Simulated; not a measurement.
# Lattice dynamics of Na2H2SO (built on the sites of a database entry of NaHO)

Wanted: phonon frequencies of Na2H2SO (built on the sites of a database entry of NaHO) and what follows from them.

Main program and level: unnamed code; DFT PBEsol, scalar-relativistic, plane waves, PAW.

The structure was built from a prototype and need not be the compound's stable phase.

## (1) The structure

It takes space group Amm2 (No. 38, orthorhombic). The conventional cell has a = 3.430 Å, b = 3.446 Å, c = 11.153 Å, α = 90.00°, β = 90.00°, γ = 90.00°. Na has 1 O at 2.33 Å and 4 S at 2.45 Å nearest. Nearest to Na lie 1 S at 2.33 Å and 4 O at 2.45 Å. H has 1 O at 0.99 Å nearest. Nearest to H lie 1 S at 0.99 Å. S has 1 H at 0.99 Å and 5 Na at 2.33 to 2.45 Å nearest. Nearest to O lie 1 H at 0.99 Å and 5 Na at 2.33 to 2.45 Å. Farther neighbours and most contacts between anions are not listed.

Coordinates:

```cif
data_structure
_symmetry_space_group_name_H-M 'Amm2'
_symmetry_Int_Tables_number 38
_cell_length_a 3.4302
_cell_length_b 3.4460
_cell_length_c 11.1531
_cell_angle_alpha 90.000
_cell_angle_beta 90.000
_cell_angle_gamma 90.000
_cell_volume 131.84
loop_
_atom_site_label
_atom_site_type_symbol
_atom_site_symmetry_multiplicity
_atom_site_Wyckoff_symbol
_atom_site_fract_x
_atom_site_fract_y
_atom_site_fract_z
_atom_site_occupancy
Na1 Na 2 b 0.50000 0.50000 0.16069 1
Na2 Na 2 a 0.00000 0.00000 0.33931 1
H1 H 2 b 0.50000 0.50000 0.45804 1
H2 H 2 a 0.00000 0.00000 0.04196 1
S1 S 2 a 0.00000 0.00000 0.13047 1
O1 O 2 b 0.50000 0.50000 0.36953 1
```

## (2) Rough relaxation

A rough relaxation comes first, because large forces or stress need no tight tolerances yet.

File input.yaml:

```yaml
crystal:
  lattice:
    - [1.723, -5.57654, 0.0]
    - [1.723, 5.57654, 0.0]
    - [0.0, 0.0, 3.43021]
  atoms:
    - { symbol: Na, position: [0.339311, 0.660689, 0.25] }
    - { symbol: Na, position: [0.660689, 0.339311, 0.75] }
    - { symbol: H, position: [0.04195634, 0.95804366, 0.25] }
    - { symbol: H, position: [0.95804366, 0.04195634, 0.75] }
    - { symbol: S, position: [0.86952565, 0.13047435, 0.75] }
    - { symbol: O, position: [0.13047435, 0.86952565, 0.25] }
kpoints:
  mp_grid: { grid: [6, 6, 6] }
hamiltonian:
  xc: pbesol
scf:
  occupations: { method: gaussian, width: 0.1 }
output:
  forces: true
  stress: true
  eigenvalues: true
relax:
  adjacent_minimum: "off"
  f_tol: 0.05
  max_steps: 80
  cell: { stress_tol: 0.5 }
```

The run is started by

```bash
$ dft run input.yaml --threads 8 --pin off --max-ram 14336MiB --backend cpu --events-out ev --progress --plain --runs-dir out
```

Numbers of over 12 decimals in the logs are rounded to 6 here.

The log of the run:

```text
The last accepted step is kept in <dir> (removed where the run ends without a failure and the disk answers)
Engine: dft, aarch64-unknown-linux-gnu
Pseudopotentials: kind: paw
Pseudopotential: Na, paw, valence charge 9, recommended cutoff 420 eV (normal), Na.paw
Pseudopotential: H, paw, valence charge 1, recommended cutoff 420 eV (normal), H.paw
[...]
cell:  # Å, volume = 85.1892 Å³
    - [1.913570, -5.915287, 0]
    - [1.913570, 5.915287, 0]
    - [0, 0, 3.763001]
  atoms:
    - { symbol: Na, position: [0.319465, 0.680535, 0.250000] }
    - { symbol: Na, position: [0.632297, 0.367703, 0.750000] }
    - { symbol: H, position: [0.049221, 0.950779, 0.250000] }
    - { symbol: H, position: [0.990951, 0.00904857, 0.750000] }
    - { symbol: S, position: [0.876337, 0.123663, 0.750000] }
    - { symbol: O, position: [0.131729, 0.868271, 0.250000] }
[key lines of the parts left out:]
SCF converged after 5 iterations
Free energy (F): -4431.911622 eV
Fermi energy:    3.477218 eV
P = ⅓ Tr σ = -0.0053 GPa (-0.053 kbar)
```

Run time: 15 s. Hardware: 8 threads of Arm Neoverse V1, shared host; peak memory 0.56 GiB; 1.8 min of CPU time.

Relaxation path:

```tsv
step	energy less that of the first step (eV)	largest force component (eV/Å)	pressure (GPa)	volume (Å³)
1	0.0000	25.4133	34.31	65.92
2	-3.4209	7.1463	12.11	74.27
3	-4.0675	2.9034	3.69	82.17
4	-4.2566	0.8571	1.30	81.32
5	-4.2724	0.1617	-0.12	83.13
6	-4.2833	0.0700	0.08	81.88
7	-4.2834	0.0260	-0.03	82.04
8*	-4.3572	0.0390	1.05	82.04
9	-4.3627	0.0717	0.06	84.76
10	-4.3623	0.0232	-0.02	85.19
11*	-4.3677	0.0236	-0.01	85.19
```

Relaxation steps marked * repeat the geometry before them on a plane-wave basis chosen anew for their cell, so energy and pressure can jump there.

Forces are held to the 4 operations that the run works with; a distortion that breaks them can't arise in this run.

```tsv
conventional cell, symmetrised	before	after	change
a (Å)	3.430	3.763	+9.7 %
b (Å)	3.446	3.827	+11.1 %
c (Å)	11.153	11.831	+6.1 %
volume (Å³/atom)	10.99	14.20	+29.2 %
```

The atoms that moved most (Å, as changes of fractional coordinates times the final cell):

```tsv
atom	dx	dy	dz	length
H4	0.000	-0.389	0.000	0.389
Na2	0.000	0.336	0.000	0.336
Na1	0.000	0.235	0.000	0.235
H3	0.000	-0.086	0.000	0.086
S5	0.000	-0.081	0.000	0.081
O6	0.000	-0.015	0.000	0.015
```

The relaxed structure:

```cif
data_structure
_symmetry_space_group_name_H-M 'P 1'
_symmetry_Int_Tables_number 1
_cell_length_a 6.2171
_cell_length_b 6.2171
_cell_length_c 3.7630
_cell_angle_alpha 90.000
_cell_angle_beta 90.000
_cell_angle_gamma 144.148
_cell_volume 85.19
loop_
_atom_site_label
_atom_site_type_symbol
_atom_site_fract_x
_atom_site_fract_y
_atom_site_fract_z
_atom_site_occupancy
Na1 Na 0.31946 0.68054 0.25000 1
Na2 Na 0.63230 0.36770 0.75000 1
H3 H 0.04922 0.95078 0.25000 1
H4 H 0.99095 0.00905 0.75000 1
S5 S 0.87634 0.12366 0.75000 1
O6 O 0.13173 0.86827 0.25000 1
```

A gap read on the k-mesh alone can miss the band edges.

Numbers from this step:

- pressure: -0.005349 GPa
- gap on the k-mesh: 2.189 eV
- volume per atom: 14.20 Å³
- direct gap on mesh: 2.263 eV

In this step the volume went from 10.99 to 14.20 Å³/atom.

## (3) Relaxation

The cell and atoms are relaxed, since residual forces and stress would shift the frequencies.

File input.yaml:

```yaml
crystal:
  lattice:
    - [1.9135699211, -5.9152871561, 0.0]
    - [1.9135699211, 5.9152871561, 0.0]
    - [0.0, 0.0, 3.7630005475]
  atoms:
    - { symbol: Na, position: [0.3194646641, 0.6805353359, 0.25] }
    - { symbol: Na, position: [0.6322965031, 0.3677034969, 0.75] }
    - { symbol: H, position: [0.0492213666, 0.9507786334, 0.25] }
    - { symbol: H, position: [0.9909514349, 0.0090485651, 0.75] }
    - { symbol: S, position: [0.8763365529, 0.1236634471, 0.75] }
    - { symbol: O, position: [0.1317294783, 0.8682705217, 0.25] }
kpoints:
  mp_grid: { grid: [6, 6, 6] }
hamiltonian:
  xc: pbesol
scf:
  occupations: { method: gaussian, width: 0.02 }
output:
  forces: true
  stress: true
  eigenvalues: true
  write_density: true
  write_potential: true
  elf: true
  volumetric_format: npy
relax:
  adjacent_minimum: "off"
  f_tol: 0.005
  max_steps: 80
  cell: { stress_tol: 0.05 }
```

The log of the run:

```text
[...]
Crystal: 6 atoms, lattice volume = 85.189 Å³
Basis set: ecut = 420 eV, 1673 PW (Γ), exchange–correlation on 90×90×54 points (8 copies of the dense FFT grid, shifted against one another)
Bands: 22, of which v1, the nominal top of the filled ones, is band 16 counted from 1 (15 counted from 0)
Symmetry: 4 space group operations
[...]
k-points: 52 of 216 (time reversal used)
[...]
SCF iter   1: F=—  HF=-4431.926407 eV  |F-HF|=—  |Δ(HF+E_count)|=         —  Δρ=8.35e-3  dr2=5.41e-2  ethr=1.77e-3  ⟨swp⟩=6.1  Hψ=5725  notcnv=0  defer=1
[...]
SCF iter   7: F=-4431.911622 eV  HF=-4431.911622 eV  |F-HF|=4.10e-8  |Δ(HF+E_count)|=   2.81e-7  Δρ=6.04e-6  dr2=3.73e-8  ethr=3.13e-10  ⟨swp⟩=13.3  Hψ=8293  notcnv=0
SCF 1 converged in 7 iterations: F = -4431.911622 eV  dr2 = 3.73e-8
  Residual-converged pass: ⟨swp⟩=1.0  Hψ=1353  notcnv=0  max |occ|·‖R‖ = 7.0e-9 eV (tolerance 1.0e-8 eV)  dr2=3.73e-8  dr2_onsite=2.49e-9  max |Δocc| = 0.0e0
[...]
relax step   1: F+E_penalty+E_count = -4431.91162203 eV  Δ(F+E_penalty+E_count) = +0.000e0 eV  max|allowed force component| = 2.362e-2 eV/Å  Δτ_max = 0.0000 Å  P = -0.005 GPa  Ω = 85.189 Å³  (7 SCF iters, dr2 threshold 1.00e-7 eV, accepted)
Crystal: 6 atoms, lattice volume = 85.207 Å³
[...]
SCF iter   6: F=-4431.911842 eV  HF=-4431.911842 eV  |F-HF|=1.54e-9  |Δ(HF+E_count)|=   8.67e-8  Δρ=2.80e-6  dr2=6.67e-9  ethr=2.47e-10  ⟨swp⟩=9.1  Hψ=6838  notcnv=0
SCF 2 converged in 6 iterations: F = -4431.911842 eV  dr2 = 6.67e-9
relax step   2: F+E_penalty+E_count = -4431.91184231 eV  Δ(F+E_penalty+E_count) = -2.203e-4 eV  max|allowed force component| = 3.170e-2 eV/Å  Δτ_max = 0.0103 Å  P = +0.004 GPa  Ω = 85.207 Å³  energy of the carried Pulay correction = -2.419e-5 eV  (6 SCF iters, dr2 threshold 7.91e-8 eV, accepted)
Crystal: 6 atoms, lattice volume = 85.147 Å³
[...]
SCF iter   5: F=-4431.912033 eV  HF=-4431.912033 eV  |F-HF|=8.76e-9  |Δ(HF+E_count)|=   4.37e-8  Δρ=4.29e-6  dr2=1.92e-8  ethr=1.96e-10  ⟨swp⟩=9.0  Hψ=6768  notcnv=0
SCF 3 converged in 5 iterations: F = -4431.912033 eV  dr2 = 1.92e-8
relax step   3: F+E_penalty+E_count = -4431.91203263 eV  Δ(F+E_penalty+E_count) = -1.903e-4 eV  max|allowed force component| = 5.101e-3 eV/Å  Δτ_max = 0.0048 Å  P = +0.007 GPa  Ω = 85.147 Å³  energy of the carried Pulay correction = +5.678e-5 eV  (5 SCF iters, dr2 threshold 6.28e-8 eV, accepted)
[...]
relax step   4: F+E_penalty+E_count = -4431.91197681 eV  Δ(F+E_penalty+E_count) = +5.582e-5 eV  max|allowed force component| = 3.625e-3 eV/Å  Δτ_max = 0.0021 Å  P = +0.001 GPa  Ω = 85.201 Å³  energy of the carried Pulay correction = -1.618e-5 eV  (6 SCF iters, dr2 threshold 1.63e-9 eV, accepted)
[...]
SCF iter   1: F=—  HF=-4431.911910 eV  |F-HF|=—  |Δ(HF+E_count)|=         —  Δρ=5.24e-5  dr2=9.27e-8  ethr=3.94e-7  ⟨swp⟩=3.5  Hψ=8411  notcnv=0
eigensolver tolerance schedule: the retry pair's looser diagonalisation over-reported the residual by 1358.41 of it (diagonalisation noise at 0.21 of the residual, at the tolerance the schedule requests for it); recorded, not acted on — ethr = c·dr2/N_el stays at c = 1.0e-1
[...]
SCF iter   2: F=—  HF=-4431.911931 eV  |F-HF|=—  |Δ(HF+E_count)|=   2.14e-5  Δρ=2.66e-5  dr2=3.01e-8  ethr=2.90e-10  ⟨swp⟩=3.0  Hψ=2264  notcnv=0
[...]
SCF iter   6: F=-4431.911939 eV  HF=-4431.911939 eV  |F-HF|=7.28e-12  |Δ(HF+E_count)|=  7.73e-11  Δρ=7.56e-8  dr2=7.30e-12  ethr=1.00e-12  ⟨swp⟩=6.0  Hψ=4434  notcnv=0
SCF 5 converged in 6 iterations: F = -4431.911939 eV  dr2 = 7.30e-12
relax step   5: F+E_penalty+E_count = -4431.91193884 eV  Δ(F+E_penalty+E_count) = +3.796e-5 eV  max|allowed force component| = 3.624e-3 eV/Å  Δτ_max = 0.0000 Å  P = +0.001 GPa  Ω = 85.201 Å³  stress off target by 1.10e-2 GPa  SCF on the basis re-selected at this cell (its energy is not comparable with the rows above)  (6 SCF iters)
basis re-selected at this cell: Δ(F+E_penalty+E_count) = +3.796e-5 eV, ΔP = +0.000 GPa vs the last step (what re-selecting the basis moved, of the pressure what is left beyond the Pulay correction that the steps carried, after the strain that the cell walked since its last selection, with what the two solves' SCF thresholds leave and, on support functions, any second-order correction that the steps lacked; it is no m [...]
SCF converged after 6 iterations
Free energy (F): -4431.911939 eV
[...]
Internal energy: -4431.911939 eV  (E = F + TS)
E sigma→0 (E₀):  -4431.911939 eV
Fermi energy:    3.462305 eV
[...]
--- Forces (eV/Å), atoms counted from 1 ---
  atom   1  Na     0.00000000    -0.00362261     0.00000000
  atom   2  Na    -0.00000000     0.00094611     0.00000000
  atom   3  H     -0.00000000    -0.00064148     0.00000000
  atom   4  H      0.00000000     0.00191153     0.00000000
  atom   5  S     -0.00000000    -0.00107919     0.00000000
  atom   6  O     -0.00000000     0.00249361     0.00000000
  max |Σ_I F_I| component: 7.99e-6 eV/Å
--- Stress (GPa, compression-positive) ---
        0.002099      -0.000000      -0.000000
       -0.000000      -0.010357      -0.000000
       -0.000000      -0.000000       0.011023
  P = ⅓ Tr σ = 0.0009 GPa (0.009 kbar)
--- Band table (eV; the first three rows and the last of 52) ---
  k-point 0: bands = [... 12 lower, 1.1095, 1.2078, 2.0950, 2.2832, 4.5635, 6.7416, 9.1284, 10.3240, ... 2 higher]
  k-point 1: bands = [... 12 lower, 0.8365, 1.2186, 1.5131, 2.1364, 5.1468, 7.2333, 9.6056, 9.9944, ... 2 higher]
  k-point 2: bands = [... 12 lower, 0.3241, 0.5025, 1.2400, 2.2226, 6.2355, 7.7481, 9.1187, 9.5978, ... 2 higher]
  k-point 51: bands = [... 12 lower, 0.2593, 0.7445, 1.2504, 2.2658, 6.4976, 7.0292, 8.8855, 9.8133, ... 2 higher]
--- Relaxed structure (4 steps of the walk, 4 accepted, 1 SCFs on fresh bases) ---
[...]
cell:  # Å, volume = 85.2012 Å³
    - [1.907054, -5.922702, 0.0]
    - [1.907054, 5.922702, 0.0]
    - [0.0, 0.0, 3.771663]
  atoms:
    - { symbol: Na, position: [0.319768, 0.680232, 0.250000] }
    - { symbol: Na, position: [0.631780, 0.368220, 0.75] }
    - { symbol: H, position: [0.049375, 0.950625, 0.250000] }
    - { symbol: H, position: [0.990873, 0.00912682, 0.75] }
    - { symbol: S, position: [0.876449, 0.123551, 0.75] }
    - { symbol: O, position: [0.131755, 0.868245, 0.250000] }
```

It took 8.5 s on 8 threads; peak memory 0.58 GiB.

Relaxation path:

```tsv
step	energy less that of the first step (eV)	largest force component (eV/Å)	pressure (GPa)	volume (Å³)
1	0.0000	0.0236	-0.01	85.19
2	-0.0002	0.0317	0.00	85.21
3	-0.0004	0.0051	0.01	85.15
4	-0.0004	0.0036	0.00	85.20
5*	-0.0003	0.0036	0.00	85.20
```

Relaxation steps marked * repeat the geometry before them on a plane-wave basis chosen anew for their cell, so energy and pressure can jump there.

Forces are held to the 4 operations that the run works with; a distortion that breaks them can't arise in this run.

```tsv
conventional cell, symmetrised	before	after	change
a (Å)	3.763	3.772	+0.2 %
b (Å)	3.827	3.814	-0.3 %
c (Å)	11.831	11.845	+0.1 %
volume (Å³/atom)	14.20	14.20	+0.0 %
```

This step gave:

```yaml
pressure: 9.22e-4 GPa
gap_on_the_k_mesh: 2.203 eV
direct_gap_on_mesh: 2.280 eV
```

ELF in the ac plane of the conventional cell at fractional y = 0.000, with atoms of Na and H and S and O within 0.2 Å of it. It is the smooth field of the valence electrons, not physical close to the nuclei.

Values, 24 rows by 14 columns, each cell a mean:
```
0.85 0.69 0.35 0.12 0.20 0.53 0.82 0.89 0.74 0.38 0.12 0.18 0.49 0.79
0.18 0.12 0.11 0.24 0.49 0.74 0.88 0.90 0.84 0.64 0.37 0.16 0.11 0.15
0.04 0.11 0.30 0.57 0.74 0.76 0.60 0.50 0.68 0.76 0.68 0.46 0.21 0.06
0.04 0.14 0.41 0.68 0.82 0.82 0.69 0.60 0.75 0.83 0.78 0.58 0.29 0.07
0.02 0.07 0.22 0.44 0.58 0.65 0.66 0.66 0.66 0.63 0.53 0.35 0.15 0.04
0.02 0.02 0.03 0.07 0.10 0.14 0.17 0.19 0.16 0.12 0.08 0.05 0.03 0.02
0.03 0.02 0.01 0.03 0.21 0.43 0.49 0.48 0.48 0.36 0.10 0.02 0.02 0.03
0.06 0.05 0.03 0.07 0.38 0.57 0.41 0.31 0.49 0.54 0.21 0.03 0.03 0.05
0.08 0.07 0.04 0.03 0.19 0.45 0.54 0.53 0.52 0.35 0.08 0.03 0.05 0.07
0.07 0.07 0.06 0.03 0.03 0.07 0.15 0.18 0.12 0.05 0.02 0.04 0.06 0.07
0.05 0.05 0.05 0.03 0.02 0.01 0.01 0.01 0.01 0.01 0.03 0.04 0.05 0.05
0.02 0.02 0.02 0.02 0.01 0.01 0.01 0.01 0.01 0.01 0.02 0.02 0.02 0.02
0.03 0.03 0.01 0.01 0.01 0.01 0.01 0.01 0.01 0.01 0.01 0.01 0.02 0.03
0.44 0.37 0.21 0.05 0.01 0.01 0.02 0.02 0.02 0.01 0.01 0.11 0.28 0.42
0.40 0.53 0.54 0.22 0.02 0.01 0.02 0.02 0.02 0.01 0.05 0.37 0.56 0.47
0.42 0.53 0.53 0.21 0.02 0.01 0.02 0.02 0.02 0.01 0.05 0.37 0.56 0.48
0.40 0.34 0.18 0.04 0.01 0.01 0.02 0.02 0.02 0.01 0.01 0.09 0.25 0.38
0.11 0.11 0.10 0.09 0.06 0.03 0.02 0.02 0.02 0.04 0.07 0.10 0.11 0.11
0.58 0.59 0.60 0.55 0.40 0.20 0.07 0.04 0.11 0.28 0.48 0.58 0.60 0.59
0.67 0.77 0.85 0.85 0.75 0.48 0.16 0.08 0.27 0.61 0.82 0.86 0.83 0.72
0.17 0.48 0.83 0.90 0.84 0.59 0.22 0.11 0.36 0.72 0.89 0.89 0.71 0.30
0.25 0.46 0.74 0.81 0.74 0.50 0.18 0.09 0.29 0.61 0.79 0.80 0.64 0.33
0.86 0.83 0.75 0.62 0.43 0.22 0.09 0.06 0.13 0.31 0.52 0.68 0.79 0.85
0.99 0.95 0.77 0.37 0.13 0.10 0.19 0.25 0.15 0.10 0.19 0.54 0.86 0.98
```
Columns run along a (3.8 Å), rows up along c (11.8 Å), edges of the conventional cell, whose origin can differ from the input's. Atoms in or near the plane, at fractional coordinates: Na at (0.50, 0.68), Na at (0.00, 0.37), H at (0.50, 0.95), H at (0.00, 0.01), S at (0.00, 0.12), O at (0.50, 0.87).

Valence density in the ac plane of the conventional cell at fractional y = 0.000, with atoms of Na and H and S and O within 0.2 Å of it. It is the smooth field of the valence electrons, not physical close to the nuclei.

Values in e/Å³, 24 rows by 14 columns, each cell a mean:
```
 0  0  0  0  0  0  1  1  0  0  0  0  0  0
 0  0  0  0  0  1  2  2  1  1  0  0  0  0
 0  0  0  0  1  3  5  6  4  2  0  0  0  0
 0  0  0  0  1  2  5  6  4  2  0  0  0  0
 0  0  0  0  0  1  1  1  1  0  0  0  0  0
 0  0  0  0  0  0  0  0  0  0  0  0  0  0
 0  0  0  0  0  1  5  6  3  1  0  0  0  0
 0  0  0  0  1  5 14 18 10  3  0  0  0  0
 0  0  0  0  0  2  5  6  3  1  0  0  0  0
 0  0  0  0  0  0  0  0  0  0  0  0  0  0
 0  0  0  0  0  0  0  0  0  0  0  0  0  0
 0  0  0  0  0  0  0  0  0  0  0  0  0  0
 0  0  0  0  0  0  0  0  0  0  0  0  0  0
 1  1  0  0  0  0  0  0  0  0  0  0  0  1
14  8  2  0  0  0  0  0  0  0  0  1  4 11
13  8  2  0  0  0  0  0  0  0  0  0  4 11
 1  1  0  0  0  0  0  0  0  0  0  0  0  1
 0  0  0  0  0  0  0  0  0  0  0  0  0  0
 0  0  0  0  0  0  0  0  0  0  0  0  0  0
 1  1  1  0  0  0  0  0  0  0  0  1  1  1
 0  1  1  1  0  0  0  0  0  0  0  1  1  1
 1  1  1  1  0  0  0  0  0  0  0  1  1  1
 1  1  1  0  0  0  0  0  0  0  0  0  1  1
 2  1  0  0  0  0  0  0  0  0  0  0  1  1
```
Columns run along a (3.8 Å), rows up along c (11.8 Å), edges of the conventional cell, whose origin can differ from the input's. Atoms in or near the plane, at fractional coordinates: Na at (0.50, 0.68), Na at (0.00, 0.37), H at (0.50, 0.95), H at (0.00, 0.01), S at (0.00, 0.12), O at (0.50, 0.87).

Electrostatic potential energy in the ac plane of the conventional cell at fractional y = 0.000, with atoms of Na and H and S and O within 0.2 Å of it. With pseudopotentials it is smooth inside the atoms' cores, unlike the true potential.

Ten even steps from '0' (-49 eV) to '9' (8 eV), each cell a mean:
```
68999853699997
99999731589999
99998410269999
99998521369999
99999987899999
99999988999999
99998632478999
99997200048999
99998632478999
99999988899999
99999999999999
99999999999999
99999999999999
67899999999886
01589999999730
01589999999730
67899999999887
99999999999999
88999999999998
45789999999864
32379999998523
32479999998632
46799999999875
05899999999972
```
Columns run along a (3.8 Å; values clipped at the 3rd and 97th percentile), rows up along c (11.8 Å), edges of the conventional cell, whose origin can differ from the input's. Atoms in or near the plane, at fractional coordinates: Na at (0.50, 0.68), Na at (0.00, 0.37), H at (0.50, 0.95), H at (0.00, 0.01), S at (0.00, 0.12), O at (0.50, 0.87).

In this step the volume went from 14.20 to 14.20 Å³/atom.

## (4) Tight relaxation

Phonons need a cell at rest on their own settings, so the relaxation is repeated with tight tolerances on forces and stress, using the mesh and the filling of the phonon run that follows.

File input.yaml:

```yaml
crystal:
  lattice:
    - [1.907054133, -5.9227019012, 0.0]
    - [1.907054133, 5.9227019012, 0.0]
    - [0.0, 0.0, 3.7716634485]
  atoms:
    - { symbol: Na, position: [0.3197677728, 0.6802322272, 0.25] }
    - { symbol: Na, position: [0.6317803822, 0.3682196178, 0.75] }
    - { symbol: H, position: [0.0493746757, 0.9506253243, 0.25] }
    - { symbol: H, position: [0.9908731837, 0.0091268163, 0.75] }
    - { symbol: S, position: [0.8764487423, 0.1235512577, 0.75] }
    - { symbol: O, position: [0.1317552432, 0.8682447568, 0.25] }
kpoints:
  mp_grid: { grid: [6, 6, 6] }
hamiltonian:
  xc: pbesol
scf:
  occupations: { method: fixed }
output:
  forces: true
  stress: true
  eigenvalues: true
relax:
  adjacent_minimum: "off"
  f_tol: 0.001
  max_steps: 60
  cell: { stress_tol: 0.01 }
```

The log of the run:

```text
[...]
Crystal: 6 atoms, lattice volume = 85.201 Å³
Basis set: ecut = 420 eV, 1673 PW (Γ), exchange–correlation on 90×90×54 points (8 copies of the dense FFT grid, shifted against one another)
Bands: 22, of which v1, the nominal top of the filled ones, is band 16 counted from 1 (15 counted from 0)
Symmetry: 4 space group operations
[...]
k-points: 52 of 216 (time reversal used)
[...]
cell:  # Å, volume = 85.1929 Å³
    - [1.907183, -5.920268, 0]
    - [1.907183, 5.920268, 0]
    - [0, 0, 3.772592]
  atoms:
    - { symbol: Na, position: [0.319870, 0.680130, 0.250000] }
    - { symbol: Na, position: [0.631723, 0.368277, 0.750000] }
    - { symbol: H, position: [0.049310, 0.950690, 0.250000] }
    - { symbol: H, position: [0.990920, 0.00907956, 0.750000] }
    - { symbol: S, position: [0.876454, 0.123546, 0.750000] }
    - { symbol: O, position: [0.131723, 0.868277, 0.250000] }
[key lines of the parts left out:]
SCF converged after 9 iterations
Free energy (F): -4431.911933 eV
Fermi energy:    2.358686 eV
P = ⅓ Tr σ = -0.0002 GPa (-0.002 kbar)
```

Run time: 16 s. Hardware: 8 threads; peak memory 0.58 GiB.

Little changed from the start: no atom moved by 0.005 Å and no cell edge by 0.1 %.

Numbers from this step:

```yaml
pressure: -1.77e-4 GPa
gap_on_the_k_mesh: 2.207 eV
direct_gap_on_mesh: 2.284 eV
```

The largest force component left is 0.14 meV/Å and the pressure is 0.000 GPa, within the tolerances set. The cell now holds 14.20 Å³/atom.

(Continued in part 2 of 3.)

[Logs are printed without paths, hosts, clocks, repeated set-up lines and the standing remarks that a program may print on its own settings, such as how far it seeks lower states.]

[Hosts, paths, dates, database ids (printed as entryN), source tags and the programs' standing remarks are cut or masked in the printed files.]
